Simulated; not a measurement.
# Sensitivity of the G0W0 gap of Ge2As4W (MoSi2N4-type monolayer)

A base run on Ge2As4W (MoSi2N4-type monolayer), then changed inputs.

Program: an electronic-structure code. Level of theory: G0W0 on LDA, plane waves, PAW; PAW set soft_1. Results are calculated unless marked as measured.

In doubt: GW ran without a cut-off Coulomb interaction for the vacuum (step 4), so the values of those runs are not to be relied on.

## (1) Set-up

The cell holds 7 atoms: 1 W, 4 As and 2 Ge. Cell: a = 3.610 Å, b = 3.610 Å, c = 43.200 Å, α = 90.0°, β = 90.0°, γ = 120.0°. Vacuum lies along c.

The structure was relaxed with LDA. The runs that relaxed it are not among those shown. Spin-orbit coupling is left out unless a step names it. The Coulomb interaction is cut off across the vacuum.

## (2) The base run: 3×3×1 mesh, 269 empty bands, screening to 39 eV, PAW set soft_1 files

Now the one-shot GW correction: screening in the RPA, then the self-energy of the levels asked for. This step takes PAW set soft_1 files.

input.yaml reads:

```yaml
crystal:
  lattice:
    - [3.6098771035, 0.0, 0.0]
    - [-1.8049385518, 3.1262452762, 0.0]
    - [0.0, 0.0, 43.2]
  atoms:
    - { symbol: W, position: [0.0, 0.0, 0.5] }
    - { symbol: As, position: [0.3333333333, 0.6666666667, 0.5335697027] }
    - { symbol: As, position: [0.3333333333, 0.6666666667, 0.4664302973] }
    - { symbol: Ge, position: [0.3333333333, 0.6666666667, 0.5889312921] }
    - { symbol: Ge, position: [0.3333333333, 0.6666666667, 0.4110687079] }
    - { symbol: As, position: [0.6666666667, 0.3333333333, 0.6157689906] }
    - { symbol: As, position: [0.6666666667, 0.3333333333, 0.3842310094] }
  periodic: [true, true, false]
kpoints:
  mp_grid: { grid: [3, 3, 1] }
hamiltonian:
  xc: lda
  pseudopotentials: { kind: paw, paw: { folder: soft_1 }, xc_functional: pbe }
scf:
  occupations: { method: fixed }
gw:
  n_empty_bands: 269
  ecut_chi: 39.0
  qp_bands: [v2, c2]
  qp_kpoints: band_edges
  screening: { model: contour_deformation }
```

Launch:

```sh
dft run input.yaml --threads 8 --pin off --max-ram 17510MiB --backend cpu --events-out ev --progress --plain --runs-dir out
```

Numbers of over 12 decimals in the logs are rounded to 6 here.

Log:

```text
Engine: dft, aarch64-unknown-linux-gnu
Pseudopotentials: kind: paw
Pseudopotential: W, paw, valence charge 14, recommended cutoff 420 eV (normal), soft_1/W.paw
Pseudopotential: As, paw, valence charge 15, recommended cutoff 420 eV (normal), soft_1/As.paw
Pseudopotential: Ge, paw, valence charge 14, recommended cutoff 420 eV (normal), soft_1/Ge.paw
Functional definition: SPW92
  exchange = slater_x
  correlation = pw_c
Crystal: 7 atoms, lattice volume = 487.528 Å³
Basis set: ecut = 420 eV, 9409 PW (Γ)
Bands: 62, of which v1, the nominal top of the filled ones, is band 51 counted from 1 (50 counted from 0)
Symmetry: 12 space group operations
Space group: P-6m2 (ITA 187), of the structure as read, at distance tolerance 7.9e-5 Å
k-points: 3 of 9 (time reversal used)
Non-local potential: W, projectors of the file, l = 0: 3, l = 1: 2, l = 2: 2, l = 3: 1
Non-local potential: As, projectors of the file, l = 0: 2, l = 1: 2, l = 2: 3, l = 3: 1
Non-local potential: Ge, projectors of the file, l = 0: 2, l = 1: 2, l = 2: 3, l = 3: 1
PAW form: soft (Blöchl's): semilocal exchange-correlation on the pseudo side does not see the compensation charge
PAW frozen core: W, regenerated for the run's functional, and the local potential with it (the file was generated under x = pbe(κ = 0.804, μ = 0.219515), c = pbe(β = 0.066725))
PAW frozen core: As, regenerated for the run's functional, and the local potential with it (the file was generated under x = pbe(κ = 0.804, μ = 0.219515), c = pbe(β = 0.066725))
PAW frozen core: Ge, regenerated for the run's functional, and the local potential with it (the file was generated under x = pbe(κ = 0.804, μ = 0.219515), c = pbe(β = 0.066725))
PAW one-centre angular grid: W, 590 points (default); XC on 64 Gauss nodes
PAW one-centre angular grid: As, 590 points (default); XC on 64 Gauss nodes
PAW one-centre angular grid: Ge, 590 points (default); XC on 64 Gauss nodes
Initial density: superposition of atomic densities (neutral atoms: chi_scale 0, normalization atom)
Initial wavefunctions: pseudopotential atomic-orbital guess
Functional: x = slater, c = lda
SCF iter   1: F=—  HF=-37656.234239 eV  |F-HF|=—  |Δ(HF+E_count)|=         —  Δρ=2.05e-2  dr2=3.56e0  ethr=3.10e-3  ⟨swp⟩=7.0  Hψ=726  notcnv=0  defer=18
preconditioner: auto → Resta (q_TF=auto, 2.102 Å⁻¹)  ε∞=2.2  [insulator: Δε(μ)=0.186 eV  Ē_g=8.966 eV  n_scr=82 (ndim 8)  ℏωp=9.8 eV  f_vac=0.682  ε∞_Penn≈2.2  vacuum switching on, ρ_ref=5.8e-3 e/Å³]
SCF iter   2: F=—  HF=-37655.811311 eV  |F-HF|=—  |Δ(HF+E_count)|=   4.23e-1  Δρ=1.35e-2  dr2=4.22e0  ethr=3.10e-3  ⟨swp⟩=3.3  Hψ=309  notcnv=0  defer=23
SCF iter   3: F=—  HF=-37655.730412 eV  |F-HF|=—  |Δ(HF+E_count)|=   8.09e-2  Δρ=9.79e-3  dr2=3.39e0  ethr=3.10e-3  ⟨swp⟩=3.7  Hψ=309  notcnv=0  defer=23
[...]
SCF 1 converged in 10 iterations: F = -37655.374163 eV  dr2 = 5.81e-8
[...]
NSCF: frozen V_eff on 3 k-points
G₀W₀ screening: q 1/3
[... further progress lines ...]
NSCF: frozen V_eff on 1 k-points
SCF converged after 10 iterations
Free energy (F): -37655.374163 eV
Harris-Foulkes:  -37655.374163 eV  (|F-HF|=9.17e-8)
Internal energy: -37655.374163 eV  (E = F + TS)
E sigma→0 (E₀):  -37655.374163 eV
Fermi energy:    -4.953607 eV
--- Per-component energies (eV) ---
  E_band       = -2987.159867
  E_kinetic    = 1006.909654
  E_local      = -578006.776535  (includes V_loc(G=0)·N_el)
  E_nonlocal   = -1131.407150
  E_hartree    = 288520.653750
  E_xc         = -690.363022
  E_vxc        = -659.897335  (∫ρ·V_xc dr)
  E_paw        = -19926.452393  (= ΣΔE_a)
  E_vpaw       = -1237.267837  (= ΣTr[D̂ρ^β])
  E_aug_tail   = 0.000142  (compensation charges beyond the density's cutoff)
  E_ewald      = 272559.660574
  E_core_change = 12.400819  (= ΣΔE_core)
  E_smearing   = -0.000000  (= −TS)
  E_closure    = 0.000000  (closes the sum)
  Σ components = -37655.374163   (vs F -37655.374163, Δ=0.00e0)
--- Band table (eV) ---
  k-point 0: bands = [... 47 lower, -5.3541, -5.3279, -5.3279, -5.2070, -3.0105, -2.9973, -2.1066, -2.1066, ... 7 higher]
  k-point 1: bands = [... 47 lower, -6.8271, -6.4233, -6.3287, -5.9439, -3.9734, -3.4868, -3.2572, -2.8869, ... 7 higher]
  k-point 2: bands = [... 47 lower, -7.0701, -6.9224, -6.8671, -4.9536, -4.5657, -4.2160, -3.1164, -2.7129, ... 7 higher]
  ° read free of the cell's end (the report's vacuum.weakly_bound_levels)
--- G₀W₀: contour deformation, 8 samples at zero and on the imaginary axis and 1 off it, 9 q-points, 269 empty bands' worth ---
  eigenvalues of the whole cell's RPA ε∞ on this k-mesh (on a slab, of 1 + 4πα/V) = 1.2763, 40.4800, 40.4800; static W/v taken at q = 0 is 0.096341
  gw.qp_kpoints: band_edges: 3 of 3 stored k-points solved, in 1 pass; an edge of the gap read off the rows below is read off those points alone
  `?` marks the rows in doubt; gw_qp.tsv's column doubts and the gw_qp event give each row's grounds
    ik  band        ε_KS         Σx   Σc(E_QP)       V_xc       Z   E_QP_lin       E_QP  E_QP is
     0    50     -5.3279   -17.4172     2.0624   -15.8067  0.6537    -4.8996    -4.8760  root
     0    51     -5.2070   -16.3498     0.8832   -16.2092  0.6693    -4.5021    -4.4643  root
     0    52     -3.0105   -10.6746    -3.9987   -15.9314  0.6581    -2.1353    -1.7523  root ?
     0    53     -2.9973   -10.2448    -4.0307   -15.5148  0.6561    -2.1529    -1.7581  root ?
     1    50     -6.3287   -15.5205     1.7226   -14.4120  0.6595    -5.7517    -5.7145  root
     1    51     -5.9439   -16.9167     1.2723   -16.2232  0.6502    -5.3951    -5.3651  root
     1    52     -3.9734   -11.4656    -3.5183   -15.4202  0.6760    -3.4894    -3.5370  root
     1    53     -3.4868    -9.3792    -3.9890   -13.8342  0.6307    -3.0206    -3.0208  root
     2    50     -6.8671   -15.4859     2.1684   -13.6147  0.6409    -6.5815    -6.5699  root
     2    51     -4.9536   -19.1526     1.1800   -18.7062  0.6552    -4.2517    -4.2200  root
     2    52     -4.5657   -14.1683    -3.9095   -18.6318  0.6457    -3.8904    -4.0118  root ?
     2    53     -4.2160   -12.4362    -3.4826   -16.3957  0.6856    -3.6747    -3.7391  root
```

It took 33 s on 8 threads of Arm Neoverse V2, shared host; peak memory 2.9 GiB; 3.8 min of CPU time.

The column dr2 measures how far the density is from self-consistency, as an energy; F and HF (Harris–Foulkes) agree once it is small.

This step gave:

| Property | Result |
| --- | --- |
| bands summed | 320 |
| plane waves in the screening matrix | 253 |
| q-points in the mesh | 9 |
| G0W0 gap on the mesh | 0.2082 eV |
| k of the valence top | 0.3333, 0.3333, 0 |
| k of the conduction bottom | 0.3333, 0.3333, 0 |
| starting gap on the mesh | 0.3879 eV |
| Z at the valence top | 0.6552 |
| Z at the conduction bottom | 0.6457 |
| least direct G0W0 gap on the computed points | 0.2082 eV |

The gap on the mesh goes from 0.39 eV to 0.21 eV, a correction of −0.18 eV. The program marks an edge row as in doubt. Between the two edge states, bare exchange in place of the xc potential would open the gap by 4.91 eV, and correlation takes back 5.09 eV.

## (3) Variant: taller cell

The cell differs from the one that the last finished run ended in (c 43.200 → 55.200 Å).

input.yaml reads:

```yaml
crystal:
  lattice:
    - [3.6098771035, 0.0, 0.0]
    - [-1.8049385518, 3.1262452762, 0.0]
    - [0.0, 0.0, 55.2]
  atoms:
    - { symbol: W, position: [0.0, 0.0, 0.5] }
    - { symbol: As, position: [0.3333333333, 0.6666666667, 0.5262719412] }
    - { symbol: As, position: [0.3333333333, 0.6666666667, 0.4737280588] }
    - { symbol: Ge, position: [0.3333333333, 0.6666666667, 0.5695984025] }
    - { symbol: Ge, position: [0.3333333333, 0.6666666667, 0.4304015975] }
    - { symbol: As, position: [0.6666666667, 0.3333333333, 0.5906018188] }
    - { symbol: As, position: [0.6666666667, 0.3333333333, 0.4093981812] }
  periodic: [true, true, false]
kpoints:
  mp_grid: { grid: [3, 3, 1] }
hamiltonian:
  xc: lda
  pseudopotentials: { kind: paw, paw: { folder: soft_1 }, xc_functional: pbe }
scf:
  occupations: { method: fixed }
gw:
  n_empty_bands: 344
  ecut_chi: 39.0
  qp_bands: [v2, c2]
  qp_kpoints: band_edges
  screening: { model: contour_deformation }
```

Log:

```text
[...]
Crystal: 7 atoms, lattice volume = 622.952 Å³
Basis set: ecut = 420 eV, 12017 PW (Γ)
Bands: 62, of which v1, the nominal top of the filled ones, is band 51 counted from 1 (50 counted from 0)
[... 1 set-up line as in the run before ...]
[...]
k-points: 3 of 9 (time reversal used)
[...]
SCF iter   1: F=—  HF=-37656.231473 eV  |F-HF|=—  |Δ(HF+E_count)|=         —  Δρ=1.82e-2  dr2=3.58e0  ethr=3.10e-3  ⟨swp⟩=6.3  Hψ=733  notcnv=0  defer=19
[...]
SCF iter  11: F=-37655.374368 eV  HF=-37655.374368 eV  |F-HF|=6.53e-8  |Δ(HF+E_count)|=   7.35e-8  Δρ=3.04e-6  dr2=9.59e-8  ethr=9.80e-11  ⟨swp⟩=21.3  Hψ=1162  notcnv=0
SCF 1 converged in 11 iterations: F = -37655.374368 eV  dr2 = 9.59e-8
[...]
NSCF: frozen V_eff on 3 k-points
G₀W₀ screening: q 1/3
[... further progress lines ...]
[...]
SCF converged after 11 iterations
Free energy (F): -37655.374368 eV
[...]
Internal energy: -37655.374368 eV  (E = F + TS)
E sigma→0 (E₀):  -37655.374368 eV
Fermi energy:    -4.953576 eV
[...]
--- Band table (eV) ---
  k-point 0: bands = [... 47 lower, -5.3541, -5.3279, -5.3279, -5.2070, -3.0105, -2.9973, -2.1065, -2.1065, ... 7 higher]
  k-point 1: bands = [... 47 lower, -6.8271, -6.4234, -6.3287, -5.9439, -3.9734, -3.4868, -3.2571, -2.8868, ... 7 higher]
  k-point 2: bands = [... 47 lower, -7.0701, -6.9223, -6.8671, -4.9536, -4.5656, -4.2160, -3.1164, -2.7128, ... 7 higher]
  ° read free of the cell's end (the report's vacuum.weakly_bound_levels)
[...]
0    50     -5.3279   -17.4173     2.0611   -15.8067  0.6535    -4.9008    -4.8774  root
     0    51     -5.2070   -16.3498     0.8821   -16.2093  0.6693    -4.5031    -4.4653  root
     0    52     -3.0105   -10.6748    -4.0005   -15.9318  0.6580    -2.1371    -1.7540  root ?
     0    53     -2.9973   -10.2451    -4.0320   -15.5152  0.6559    -2.1547    -1.7593  root ?
     1    50     -6.3287   -15.5205     1.7219   -14.4120  0.6594    -5.7524    -5.7153  root
     1    51     -5.9439   -16.9166     1.2705   -16.2232  0.6502    -5.3967    -5.3668  root
     1    52     -3.9734   -11.4656    -3.5197   -15.4203  0.6759    -3.4911    -3.5384  root
     1    53     -3.4868    -9.3791    -3.9905   -13.8342  0.6304    -3.0227    -3.0222  root
     2    50     -6.8671   -15.4859     2.1680   -13.6147  0.6408    -6.5819    -6.5703  root
     2    51     -4.9536   -19.1526     1.1791   -18.7062  0.6551    -4.2530    -4.2208  root
     2    52     -4.5656   -14.1683    -3.9117   -18.6317  0.6457    -3.8938    -4.0139  root ?
     2    53     -4.2160   -12.4361    -3.4837   -16.3957  0.6855    -3.6758    -3.7401  root
```

The job ended after 59 s (8 threads; peak memory 4.4 GiB).

The G0W0 gap on the mesh is 0.207 eV.

Against the base:

| setting | base | variant |
| --- | --- | --- |
| empty bands | 269 | 344 |
| cell height (Å) | 43.2 | 55.2 |

| quantity | variant | base |
| --- | --- | --- |
| starting gap on the mesh | 0.388 | 0.388 |
| G0W0 gap on the mesh | 0.207 | 0.208 |
| least direct G0W0 gap on the computed points | 0.207 | 0.208 |
| Z at the valence top | 0.655 | 0.655 |
| Z at the conduction bottom | 0.646 | 0.646 |

## (4) Variant: repeated sheets, Coulomb interaction not cut

The cell differs from the one that the last finished run ended in (c 55.200 → 22.000 Å).

input.yaml reads:

```yaml
crystal:
  lattice:
    - [3.6098771035, 0.0, 0.0]
    - [-1.8049385518, 3.1262452762, 0.0]
    - [0.0, 0.0, 22.0]
  atoms:
    - { symbol: W, position: [0.0, 0.0, 0.5] }
    - { symbol: As, position: [0.3333333333, 0.6666666667, 0.5659186889] }
    - { symbol: As, position: [0.3333333333, 0.6666666667, 0.4340813111] }
    - { symbol: Ge, position: [0.3333333333, 0.6666666667, 0.674628719] }
    - { symbol: Ge, position: [0.3333333333, 0.6666666667, 0.325371281] }
    - { symbol: As, position: [0.6666666667, 0.3333333333, 0.7273281998] }
    - { symbol: As, position: [0.6666666667, 0.3333333333, 0.2726718002] }
  periodic: [true, true, true]
kpoints:
  mp_grid: { grid: [3, 3, 1] }
hamiltonian:
  xc: lda
  pseudopotentials: { kind: paw, paw: { folder: soft_1 }, xc_functional: pbe }
scf:
  occupations: { method: fixed }
gw:
  n_empty_bands: 137
  ecut_chi: 39.0
  qp_bands: [v2, c2]
  qp_kpoints: band_edges
  screening: { model: contour_deformation }
```

Log:

```text
[...]
Crystal: 7 atoms, lattice volume = 248.278 Å³
Basis set: ecut = 420 eV, 4777 PW (Γ)
Bands: 62, of which v1, the nominal top of the filled ones, is band 51 counted from 1 (50 counted from 0)
[... 1 set-up line as in the run before ...]
[...]
k-points: 3 of 9 (time reversal used)
[...]
SCF iter   1: F=—  HF=-37656.214698 eV  |F-HF|=—  |Δ(HF+E_count)|=         —  Δρ=2.88e-2  dr2=3.55e0  ethr=3.10e-3  ⟨swp⟩=5.3  Hψ=594  notcnv=0  defer=24
[...]
SCF iter  11: F=-37655.374153 eV  HF=-37655.374153 eV  |F-HF|=2.26e-9  |Δ(HF+E_count)|=   6.08e-8  Δρ=2.27e-6  dr2=3.08e-8  ethr=9.80e-11  ⟨swp⟩=11.3  Hψ=756  notcnv=0
SCF 1 converged in 11 iterations: F = -37655.374153 eV  dr2 = 3.08e-8
[...]
G₀W₀ screening: q 1/3
[... further progress lines ...]
[...]
SCF converged after 11 iterations
Free energy (F): -37655.374153 eV
[...]
Internal energy: -37655.374153 eV  (E = F + TS)
E sigma→0 (E₀):  -37655.374153 eV
Fermi energy:    4.083214 eV
[...]
--- Band table (eV) ---
  k-point 0: bands = [... 47 lower, 3.6827, 3.7089, 3.7089, 3.8297, 6.0257, 6.0398, 6.9302, 6.9302, ... 7 higher]
  k-point 1: bands = [... 47 lower, 2.2096, 2.6134, 2.7081, 3.0929, 5.0634, 5.5500, 5.7796, 6.1500, ... 7 higher]
  k-point 2: bands = [... 47 lower, 1.9666, 2.1144, 2.1697, 4.0832, 4.4711, 4.8208, 5.9204, 6.3238, ... 7 higher]
[...]
0    50      3.7089   -17.4811     2.1606   -15.8067  0.6752     4.1729     4.1950  root
     0    51      3.8297   -16.6199     1.0729   -16.2081  0.6917     4.4668     4.4908  root
     0    52      6.0257   -10.6109    -4.0108   -15.9215  0.6801     7.0152     7.3254  root ?
     0    53      6.0398   -10.1563    -4.0676   -15.5229  0.6776     7.0189     7.3387  root ?
     1    50      2.7081   -15.8746     1.9229   -14.4121  0.6813     3.1492     3.1685  root
     1    51      3.0929   -17.0271     1.4111   -16.2232  0.6715     3.6740     3.7000  root
     1    52      5.0634   -11.2195    -3.5935   -15.4201  0.6989     5.7816     5.6705  root ?
     1    53      5.5500    -9.2944    -3.9717   -13.8344  0.6506     6.1337     6.1183  root ?
     2    50      2.1697   -15.6065     2.2812   -13.6147  0.6612     2.4497     2.4591  root
     2    51      4.0832   -19.2351     1.3476   -18.7062  0.6767     4.8527     4.9019  root
     2    52      4.4711   -14.1503    -3.3723   -18.6317  0.6667     5.2577     5.5803  root ?
     2    53      4.8208   -12.1472    -3.1412   -16.3956  0.7091     5.6309     5.9279  root ?
```

Wall time 8.7 s (8 threads); peak memory 1.1 GiB; 53 s of CPU time.

Against the base:

| setting | base | variant |
| --- | --- | --- |
| empty bands | 269 | 137 |
| cell height (Å) | 43.2 | 22.0 |
| Coulomb cut-off | across the vacuum | none |

| quantity | variant | base |
| --- | --- | --- |
| starting gap on the mesh | 0.388 | 0.388 |
| G0W0 gap on the mesh | 0.678 | 0.208 |
| least direct G0W0 gap on the computed points | 0.678 | 0.208 |
| Z at the valence top | 0.677 | 0.655 |
| Z at the conduction bottom | 0.667 | 0.646 |

## (5) Results

- base: 0.21 eV, 33 s
- taller cell: 0.21 eV, 59 s
- repeated sheets, Coulomb interaction not cut: 0.68 eV, 8.7 s

**Reading.** Taller cell: the gap moves by −0.001 eV. The variant differs from the base in empty bands and cell height together, so the change can't be laid to one of them. Repeated sheets, Coulomb interaction not cut: the gap moves by +0.47 eV and the time by a factor of 0.26; such settings are too crude to quote. The variant differs from the base in empty bands, cell height and Coulomb cut-off together, so the change can't be laid to one of them. All runs here use a coarse mesh and modest cutoffs; they test settings and are not final values. Mesh or cutoff lie under what a gap needs, so these runs test behaviour and cost; their gaps are not to be quoted. The mesh in the plane is coarse for a sheet; gap and any exciton binding can still move on denser ones. The many-body steps are scalar-relativistic: spin-orbit coupling is not in them. The program marks a band-edge row as in doubt, so the gap is less sure than its digits.

[Paths, hosts, dates, memory and timing lines, banners, echoed tables and standing remarks are left out of the program output.]

[Logs are printed without paths, hosts, clocks, repeated set-up lines and the standing remarks that a program may print on its own settings, such as how far it seeks lower states.]

[Runs of the session that timed out or met a known fault of the program may be left out.]

[Cells called generated may have been cut or substituted from an entry of the Crystallography Open Database or the Materials Project.]

[Hosts, paths, dates, database ids (printed as entryN), source tags and the programs' standing remarks are cut or masked in the printed files.]
